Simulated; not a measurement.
## Simulated STM of Cr monolayer on Al(100), started ferromagnetic

What would an STM show on Cr monolayer on Al(100), started ferromagnetic at several biases?

Method: plane-wave DFT, PBE, built-in PAW, in the first sound run; inputs show where later runs differ.

Most raw output is cut from this account.

In doubt: warnings of the run leave room for a lower electronic state, so energies may not be the lowest and differences between runs may mislead.

### Step 1. Starting point

The cell holds 10 atoms: 8 Al and 2 Cr. Its edges and angles: a = 4.050 Å, b = 4.050 Å, c = 25.100 Å, α = 90.0°, β = 90.0°, γ = 90.0°. Vacuum lies along c.

### Step 2. Relaxing the slab

The structure is relaxed first, because levels and dipoles at a surface follow the positions of the outer atoms.

The input, input.yaml:

```yaml
crystal:
  lattice:
    - [4.05, 0.0, 0.0]
    - [0.0, 4.05, 0.0]
    - [0.0, 0.0, 25.1]
  atoms:
    - { symbol: Al, position: [0.0, 0.0, 0.3386454183] }
    - { symbol: Al, position: [0.5, 0.5, 0.3386454183] }
    - { symbol: Al, position: [0.0, 0.5, 0.4193227092] }
    - { symbol: Al, position: [0.5, 0.0, 0.4193227092] }
    - { symbol: Al, position: [0.0, 0.0, 0.5] }
    - { symbol: Al, position: [0.5, 0.5, 0.5] }
    - { symbol: Al, position: [0.0, 0.5, 0.5806772908] }
    - { symbol: Al, position: [0.5, 0.0, 0.5806772908] }
    - { symbol: Cr, position: [0.0, 0.0, 0.6613545817], spin: 3.0 }
    - { symbol: Cr, position: [0.5, 0.5, 0.6613545817], spin: 3.0 }
magnetization:
  spin_polarized: true
kpoints:
  mp_grid: { grid: [7, 7, 1] }
hamiltonian:
  xc: pbe
scf:
  occupations: { method: fermi_dirac, width: 0.1 }
  convergence: { dr2_threshold: 1.0e-08 }
efield:
  axis: 3
  dipole_correction: true
  ramp_position: 0.97
  ramp_width: 0.06
relax:
  f_tol: 0.015
  max_steps: 90
  constraints: [{ sites: [0, 1, 2, 3] }]
output:
  write_potential: true
  write_density: true
  volumetric_format: npy
```

The run is started by

```sh
> dft run input.yaml --threads 2 --pin off --max-ram 3072MiB --backend cpu --events-out ev --progress --plain --runs-dir out
```

Run time: 5.7 min. Hardware: 2 threads of Arm Neoverse N1, shared host; peak memory 0.72 GiB.

Relaxation path:

```
step  energy less that of the first step (eV)  largest force component (eV/Å)
   1                                   0.0000                          0.7795
   2                                  -0.2374                          0.1138
   3                                  -0.2408                          0.0336
   4                                  -0.2411                          0.0023
```

The run keeps the 16 symmetry operations that it works with, so distortions that break them were not tested.

The atoms that moved most (Å):

```
atom     dx     dy      dz  length
Cr10  0.000  0.000  -0.174   0.174
 Cr9  0.000  0.000  -0.174   0.174
 Al7  0.000  0.000   0.127   0.127
 Al8  0.000  0.000   0.127   0.127
 Al5  0.000  0.000   0.047   0.047
 Al6  0.000  0.000   0.047   0.047
```

This step gave:

```yaml
energy_at_zero_smearing: -11051.2386 eV
total_moment: 7.295 μB
work_function_upper_face: 3.920 eV
work_function_lower_face: 4.327 eV
dipole_along_the_normal: 0.03681 e·Å
step_between_the_vacuum_levels: -0.4061 eV
```

Site moment by atom:

```
atom  site moment (μB)
 Al1             -0.01
 Al2             -0.01
 Al3              0.00
 Al4              0.00
 Al5              0.00
 Al6              0.00
 Al7             -0.06
 Al8             -0.06
 Cr9              3.23
Cr10              3.23
```

The relaxation took 4 steps and lowered the energy by 0.24 eV; the largest force on the free atoms ends at 0.0023 eV/Å.

The work function of the upper face is 3.92 eV.

### Step 3. Images and spectra

This step: plane-wave DFT, PBE, built-in PAW; Tersoff-Hamann images.

In the Tersoff-Hamann model the current follows the density of the states between the Fermi level and the bias, at the tip's place. That density is a faint tail, so the mesh is dense, empty bands are added and converged tightly, and narrow windows give the spectrum.

The input, input.yaml:

```yaml
crystal:
  lattice:
    - [4.05, 0.0, 0.0]
    - [0.0, 4.05, 0.0]
    - [0.0, 0.0, 25.1]
  atoms:
    - { symbol: Al, position: [0.0, 0.0, 0.3386454183] }
    - { symbol: Al, position: [0.5, 0.5, 0.3386454183] }
    - { symbol: Al, position: [0.0, 0.5, 0.4193227092] }
    - { symbol: Al, position: [0.5, 0.0, 0.4193227092] }
    - { symbol: Al, position: [0.0, 0.0, 0.5018678863] }
    - { symbol: Al, position: [0.5, 0.5, 0.5018678863] }
    - { symbol: Al, position: [0.0, 0.5, 0.5857313565] }
    - { symbol: Al, position: [0.5, 0.0, 0.5857313565] }
    - { symbol: Cr, position: [0.0, 0.0, 0.6544048848], spin: 3.0 }
    - { symbol: Cr, position: [0.5, 0.5, 0.6544048848], spin: 3.0 }
magnetization:
  spin_polarized: true
kpoints:
  mp_grid: { grid: [16, 16, 1] }
hamiltonian:
  xc: pbe
scf:
  occupations: { method: fermi_dirac, width: 0.05 }
  convergence: { dr2_threshold: 1.0e-09 }
  n_extra_bands: 22
efield:
  axis: 3
  dipole_correction: true
  ramp_position: 0.97
  ramp_width: 0.06
output:
  band_densities:
    - { e_range: [-0.1, 0] }
    - { e_range: [-0.5, 0] }
    - { e_range: [-1.0, 0] }
    - { e_range: [0, 0.1] }
    - { e_range: [0, 0.5] }
    - { e_range: [0, 1.0] }
    - { e_range: [-2.0, -1.8] }
    - { e_range: [-1.8, -1.6] }
    - { e_range: [-1.6, -1.4] }
    - { e_range: [-1.4, -1.2] }
    - { e_range: [-1.2, -1.0] }
    - { e_range: [-1.0, -0.8] }
    - { e_range: [-0.8, -0.6] }
    - { e_range: [-0.6, -0.4] }
    - { e_range: [-0.4, -0.2] }
    - { e_range: [-0.2, 0.0] }
    - { e_range: [0.0, 0.2] }
    - { e_range: [0.2, 0.4] }
    - { e_range: [0.4, 0.6] }
    - { e_range: [0.6, 0.8] }
    - { e_range: [0.8, 1.0] }
    - { e_range: [1.0, 1.2] }
    - { e_range: [1.2, 1.4] }
    - { e_range: [1.4, 1.6] }
    - { e_range: [1.6, 1.8] }
    - { e_range: [1.8, 2.0] }
  band_residual_tolerance: 0.0001
  dos: { projected: true, e_range: [-5, 4] }
  write_potential: true
  write_density: true
  volumetric_format: npy
```

It took 7.3 min on 2 threads; peak memory 2 GiB; 11 min of CPU time.

Numbers from this step:

* energy at zero smearing: -11051.2205 eV
* total moment: 7.633 μB
* work function, upper face: 3.915 eV
* work function, lower face: 4.353 eV
* dipole along the normal: 0.03972 e·Å
* decay constant at -0.1 V: 0.9827 Å⁻¹
* decay constant at -0.5 V: 1.015 Å⁻¹
* decay constant at -1 V: 1.051 Å⁻¹
* decay constant at +0.1 V: 1.043 Å⁻¹
* decay constant at +0.5 V: 1.024 Å⁻¹
* decay constant at +1 V: 0.9195 Å⁻¹
* step between the vacuum levels: -0.4382 eV

Tip height over the top atom over a1 and a2. Constant current at the density 4.215e-04 e/Å^3, sample bias +0.5 V, tip polarisation 0.4 along the up spin.

Values in Å, 12 rows by 16 columns, each cell a mean:
```
3.05 3.04 3.03 3.01 2.99 2.97 2.96 2.95 2.94 2.95 2.97 2.98 3.00 3.02 3.04 3.05
3.03 3.03 3.02 3.01 3.00 2.98 2.97 2.96 2.96 2.97 2.98 2.99 3.00 3.02 3.03 3.03
3.01 3.01 3.00 3.00 3.00 3.00 2.99 2.99 2.99 2.99 2.99 3.00 3.00 3.00 3.01 3.01
2.98 2.98 2.99 2.99 3.00 3.01 3.01 3.02 3.02 3.02 3.01 3.00 3.00 2.99 2.98 2.98
2.95 2.96 2.97 2.99 3.00 3.02 3.03 3.04 3.04 3.04 3.03 3.01 3.00 2.98 2.97 2.96
2.94 2.95 2.96 2.98 3.00 3.02 3.04 3.05 3.05 3.04 3.03 3.02 2.99 2.97 2.96 2.94
2.94 2.95 2.97 2.98 3.00 3.02 3.04 3.05 3.05 3.04 3.03 3.01 2.99 2.97 2.96 2.95
2.96 2.97 2.98 2.99 3.00 3.02 3.03 3.03 3.03 3.03 3.02 3.01 3.00 2.98 2.97 2.96
2.99 2.99 2.99 3.00 3.00 3.00 3.01 3.01 3.01 3.01 3.00 3.00 3.00 3.00 2.99 2.99
3.02 3.02 3.01 3.00 3.00 2.99 2.98 2.98 2.98 2.98 2.99 2.99 3.00 3.01 3.01 3.02
3.04 3.04 3.03 3.01 3.00 2.98 2.97 2.96 2.95 2.96 2.97 2.99 3.00 3.02 3.03 3.04
3.05 3.04 3.03 3.02 2.99 2.97 2.96 2.94 2.94 2.95 2.96 2.98 3.00 3.02 3.04 3.05
```
Columns: a1 from 0 to 0.967; rows upwards: a2 from 0 to 0.967.

Tip height over the top atom over a1 and a2. Constant current at the density 2.099e-05 e/Å^3, sample bias +0.5 V, tip polarisation 0.4 along the up spin.

Ten even steps from '0' (4.485 Å) to '9' (4.510 Å), each cell a mean:
```
999998765432100000123456789999
999988765433211011233456788999
999887765543322222334556778899
888777765554443334445556777788
777766666555555555555566666777
555555566666666666666666555555
344445556677777777777665554444
223334556778888888887765543332
111233456788999999988765433211
001123456789999999998765432110
000123456789999999998765432100
000123456789999999998765432100
011233456788999999988765433211
222334556778899999887765543322
333445556777788888777765554433
555555566666777777766666555555
666666666555555555555566666666
777777665554444344445556677777
888887765543332223334556778888
999988765433211111233456788999
999998765432110001123456789999
999998765432100000123456789999
```
Columns: a1 from 0 to 0.967; rows upwards: a2 from 0 to 0.967.

Tip height over the top atom over a1 and a2. Constant current at the density 3.641e-04 e/Å^3, sample bias -0.5 V.

Ten even steps from '_' (2.980 Å) to '@' (3.015 Å), each cell a mean:
```
@@@@@@@@%%####**++==--::..__________..::--==++**####%%@@@@@@
@@@@@@%%%%####**++==--::......__......::--==++**####%%%%@@@@
%%%%%%%%%%##****++==----::::::..::::::----==++****##%%%%%%%%
############****++++====--------------====++++****##########
****************++++++++++==========++++++++++**************
++++++++++++++++******************************++++++++++++++
------======++++******##################******++++======----
::::::----====++****####%%%%%%%%%%%%%%####****++====----::::
......::::--==++**####%%%%@@@@@@@@@@%%%%####**++==--::::....
______..::--==++**####%%@@@@@@@@@@@@@@%%####**++==--::..____
______..::--==++**####%%@@@@@@@@@@@@@@%%####**++==--::..____
______..::--==++**####%%@@@@@@@@@@@@@@%%####**++==--::..____
__......::--==++**####%%%%@@@@@@@@@@%%%%####**++==--::......
..::::::----==++****##%%%%%%%%%%%%%%%%%%##****++==----::::::
--------====++++****######################****++++====------
======++++++++++******************************++++++++++====
****************++++++++++++++++++++++++++++++**************
##########******++++======----------======++++******########
%%%%%%%%####****++====----::::::::::----====++****####%%%%%%
@@@@@@%%%%####**++==--::::..........::::--==++**####%%%%@@@@
@@@@@@@@%%####**++==--::..__________..::--==++**####%%@@@@@@
@@@@@@@@%%####**++==--::..__________..::--==++**####%%@@@@@@
```
Columns: a1 from 0 to 0.967; rows upwards: a2 from 0 to 0.967.

Tip height over the top atom over a1 and a2. Constant current at the density 2.459e-05 e/Å^3, sample bias -1 V, tip polarisation 0.4 along the up spin.

Values in Å, 12 rows by 16 columns, each cell a mean:
```
4.511 4.510 4.508 4.504 4.499 4.494 4.489 4.486 4.485 4.488 4.492 4.496 4.502 4.506 4.509 4.511
4.508 4.507 4.506 4.503 4.500 4.496 4.493 4.491 4.491 4.492 4.495 4.498 4.501 4.504 4.507 4.508
4.503 4.502 4.502 4.501 4.501 4.500 4.499 4.498 4.498 4.499 4.499 4.500 4.501 4.502 4.502 4.502
4.495 4.496 4.498 4.499 4.501 4.503 4.504 4.505 4.505 4.504 4.504 4.502 4.500 4.498 4.497 4.496
4.488 4.490 4.493 4.497 4.502 4.505 4.508 4.509 4.510 4.509 4.507 4.504 4.500 4.496 4.491 4.489
4.484 4.487 4.491 4.496 4.502 4.506 4.509 4.511 4.511 4.510 4.508 4.504 4.499 4.494 4.489 4.485
4.485 4.488 4.492 4.496 4.502 4.506 4.509 4.511 4.511 4.510 4.508 4.504 4.499 4.494 4.489 4.486
4.491 4.492 4.495 4.498 4.501 4.504 4.507 4.508 4.508 4.507 4.506 4.503 4.500 4.496 4.493 4.491
4.498 4.499 4.499 4.500 4.501 4.502 4.502 4.502 4.503 4.502 4.502 4.501 4.501 4.500 4.499 4.498
4.505 4.504 4.504 4.502 4.500 4.498 4.497 4.496 4.495 4.496 4.498 4.499 4.501 4.503 4.504 4.505
4.510 4.509 4.507 4.504 4.500 4.496 4.491 4.489 4.488 4.490 4.493 4.497 4.502 4.505 4.508 4.509
4.511 4.510 4.508 4.504 4.499 4.494 4.489 4.485 4.484 4.487 4.491 4.496 4.502 4.506 4.509 4.511
```
Columns: a1 from 0 to 0.967; rows upwards: a2 from 0 to 0.967.

Density over a1 and a2. Constant height 4.5 Å over the top atom, sample bias -0.1 V.

Ten even steps from '_' (6.50 × 1e-6 e/Å³) to '@' (6.64 × 1e-6 e/Å³), each cell a mean:
```
@@@@@@@@@@@@%%##**++==--....______....--==++**##%%@@@@@@@@@@
@@@@@@@@@@@@%%##**++==--::..........::--==++**##%%@@@@@@@@@@
@@@@@@@@@@%%%%##****++==----::::::----==++****##%%%%@@@@@@@@
@@@@%%%%%%%%######****++++==========++++****######%%%%%%%%@@
%%%%%%############**************************############%%%%
**********##########################################********
====++++++****######%%%%%%%%%%%%%%%%%%%%%%######****++++++==
------====++****##%%%%@@@@@@@@@@@@@@@@@@%%%%##****++====----
....::::--==++**##%%@@@@@@@@@@@@@@@@@@@@@@%%##**++==--::::..
____..::--==++**##%%@@@@@@@@@@@@@@@@@@@@@@%%##**++==--::..__
______..::==++**##%%@@@@@@@@@@@@@@@@@@@@@@%%##**++==::..____
____....--==++**##%%@@@@@@@@@@@@@@@@@@@@@@%%##**++==--....__
......::--==++**##%%@@@@@@@@@@@@@@@@@@@@@@%%##**++==--::....
::::----==++****##%%%%@@@@@@@@@@@@@@@@@@%%%%##****++==----::
======++++****######%%%%%%%%@@@@@@%%%%%%%%######****++++====
**************############%%%%%%%%%%############************
######################******************####################
%%%%%%%%%%%%######****++++++======++++++****######%%%%%%%%%%
@@@@@@@@@@%%%%##****++====----------====++****##%%%%@@@@@@@@
@@@@@@@@@@@@%%##**++==--::::......::::--==++**##%%@@@@@@@@@@
@@@@@@@@@@@@%%##**++==--::..______..::--==++**##%%@@@@@@@@@@
@@@@@@@@@@@@%%##**++==::..__________..::==++**##%%@@@@@@@@@@
```
Columns: a1 from 0 to 0.967; rows upwards: a2 from 0 to 0.967.

Table of local density of states 4 A over the top atom by energy, zero at the Fermi level; values in e/(Å³ eV):

```
energy (eV)  mean over the cell  over the first top atom  over the second top atom  over Cr (atom 9)  over Al (atom 7)
      -1.90              4.6e-6                   3.6e-6                    3.6e-6            3.6e-6            5.5e-6
      -1.70              2.1e-5                   1.9e-5                    1.9e-5            1.9e-5            2.2e-5
      -1.50              1.0e-4                   9.9e-5                    9.9e-5            9.9e-5            1.0e-4
      -1.30              7.1e-5                   7.2e-5                    7.2e-5            7.2e-5            6.9e-5
      -1.10              6.5e-5                   6.8e-5                    6.8e-5            6.8e-5            6.1e-5
      -0.90              2.0e-5                   2.5e-5                    2.5e-5            2.5e-5            1.5e-5
      -0.70              3.4e-5                   3.6e-5                    3.6e-5            3.6e-5            3.2e-5
      -0.50              6.2e-5                   6.3e-5                    6.3e-5            6.3e-5            6.1e-5
      -0.30              1.1e-4                   1.1e-4                    1.1e-4            1.1e-4            1.1e-4
      -0.10              1.1e-4                   1.1e-4                    1.1e-4            1.1e-4            1.0e-4
      -0.05              1.8e-4                   1.8e-4                    1.8e-4            1.8e-4            1.8e-4
       0.05              8.9e-5                   9.2e-5                    9.2e-5            9.2e-5            8.6e-5
       0.10              6.6e-5                   6.7e-5                    6.7e-5            6.7e-5            6.5e-5
       0.30              1.2e-4                   1.2e-4                    1.2e-4            1.2e-4            1.2e-4
       0.50              1.6e-4                   1.6e-4                    1.6e-4            1.6e-4            1.6e-4
       0.70              8.9e-5                   8.7e-5                    8.7e-5            8.7e-5            9.2e-5
       0.90              9.9e-4                   9.8e-4                    9.8e-4            9.8e-4            1.0e-3
       1.10              2.5e-4                   2.6e-4                    2.6e-4            2.6e-4            2.5e-4
       1.30              1.7e-4                   1.8e-4                    1.8e-4            1.8e-4            1.6e-4
       1.50              1.4e-5                   1.6e-5                    1.6e-5            1.6e-5            1.1e-5
       1.70              1.9e-4                   2.1e-4                    2.1e-4            2.1e-4            1.7e-4
       1.90              3.8e-4                   4.0e-4                    4.0e-4            4.0e-4            3.5e-4
```

Spin polarisation of the vacuum states at 4 A against energy, zero at the Fermi level:

```
energy (eV)  mean over the cell  over the first top atom  over the second top atom  over Cr (atom 9)  over Al (atom 7)
      -1.90               0.151                  -0.0434                   -0.0434           -0.0434             0.258
      -1.70               0.799                    0.783                     0.783             0.783             0.809
      -1.50               0.979                    0.979                     0.979             0.979             0.979
      -1.30               0.930                    0.932                     0.932             0.932             0.926
      -1.10               0.934                    0.940                     0.940             0.940             0.926
      -0.90               0.533                    0.628                     0.628             0.628             0.371
      -0.70              0.0845                    0.150                     0.150             0.150           0.00307
      -0.50              -0.307                   -0.261                    -0.261            -0.261            -0.361
      -0.30              0.0359                   0.0606                    0.0606            0.0606           0.00753
      -0.10               0.494                    0.519                     0.519             0.519             0.466
      -0.05               0.508                    0.534                     0.534             0.534             0.480
       0.05               0.581                    0.625                     0.625             0.625             0.533
       0.10               0.216                    0.289                     0.289             0.289             0.138
       0.30               0.541                    0.590                     0.590             0.590             0.489
       0.50               0.539                    0.613                     0.613             0.613             0.464
       0.70              0.0161                    0.149                     0.149             0.149            -0.105
       0.90              -0.710                   -0.689                    -0.689            -0.689            -0.731
       1.10              -0.489                   -0.463                    -0.463            -0.463            -0.517
       1.30              0.0975                    0.116                     0.116             0.116            0.0743
       1.50              -0.621                   -0.627                    -0.627            -0.627            -0.614
       1.70              -0.355                   -0.356                    -0.356            -0.356            -0.357
       1.90               0.699                    0.671                     0.671             0.671             0.735
```

States from -1 to 0 eV. Planar mean of the window's density against height over the top atom:

```
height over the top atom (Å)  planar mean of the window's density (e/Å³)
                        1.50                                      0.0109
                        1.75                                     0.00668
                        2.00                                     0.00405
                        2.25                                     0.00245
                        2.50                                     0.00147
                        2.75                                      8.8e-4
                        3.00                                      5.3e-4
                        3.25                                      3.2e-4
                        3.50                                      1.9e-4
                        3.75                                      1.1e-4
                        4.00                                      6.6e-5
                        4.25                                      3.9e-5
                        4.50                                      2.3e-5
                        4.75                                      1.4e-5
                        5.00                                      7.9e-6
                        5.25                                      4.6e-6
                        5.50                                      2.7e-6
                        5.75                                      1.6e-6
                        6.00                                      9.0e-7
                        6.25                                      5.2e-7
                        6.50                                      3.0e-7
                        6.75                                      1.7e-7
                        7.00                                      9.9e-8
```

Projected DOS per atom over height of the atomic layer and energy from the Fermi level. Layers: Al2 Al2 Al2 Al2 Cr2 from below.

Values in states/eV, 22 rows by 5 columns, each cell a mean:
```
0.54 0.49 0.46 0.42 0.55
0.57 0.57 0.51 0.48 0.78
0.57 0.46 0.43 0.45 1.11
0.57 0.46 0.45 0.46 2.20
0.56 0.50 0.47 0.41 2.03
0.46 0.45 0.40 0.32 1.17
0.38 0.30 0.32 0.26 0.74
0.49 0.40 0.43 0.38 1.70
0.54 0.40 0.41 0.34 1.08
0.53 0.35 0.43 0.39 1.39
0.57 0.38 0.44 0.46 1.88
0.49 0.35 0.37 0.38 2.77
0.51 0.37 0.40 0.38 1.74
0.44 0.36 0.35 0.36 2.14
0.45 0.35 0.35 0.33 1.17
0.48 0.37 0.38 0.44 1.34
0.46 0.37 0.41 0.49 0.75
0.37 0.33 0.35 0.44 0.40
0.35 0.35 0.35 0.47 0.31
0.28 0.29 0.29 0.40 0.21
0.32 0.32 0.31 0.45 0.18
0.30 0.30 0.31 0.41 0.14
```
Columns: height of the atomic layer (Å) from 8.5 to 16.4 (not evenly spaced); rows upwards: energy from the Fermi level (eV) from -4.97 to 3.92.

Site moment by atom:

```
atom  site moment (μB)
 Al1              0.01
 Al2              0.01
 Al3              0.00
 Al4              0.00
 Al5              0.01
 Al6              0.01
 Al7             -0.06
 Al8             -0.06
 Cr9              3.31
Cr10              3.31
```

[end of part 1 of 2]

[Logs are printed without paths, hosts, clocks, repeated set-up lines and the standing remarks that a program may print on its own settings, such as how far it seeks lower states.]

[Hosts, paths, dates, database ids (printed as entryN), source tags and the programs' standing remarks are cut or masked in the printed files.]
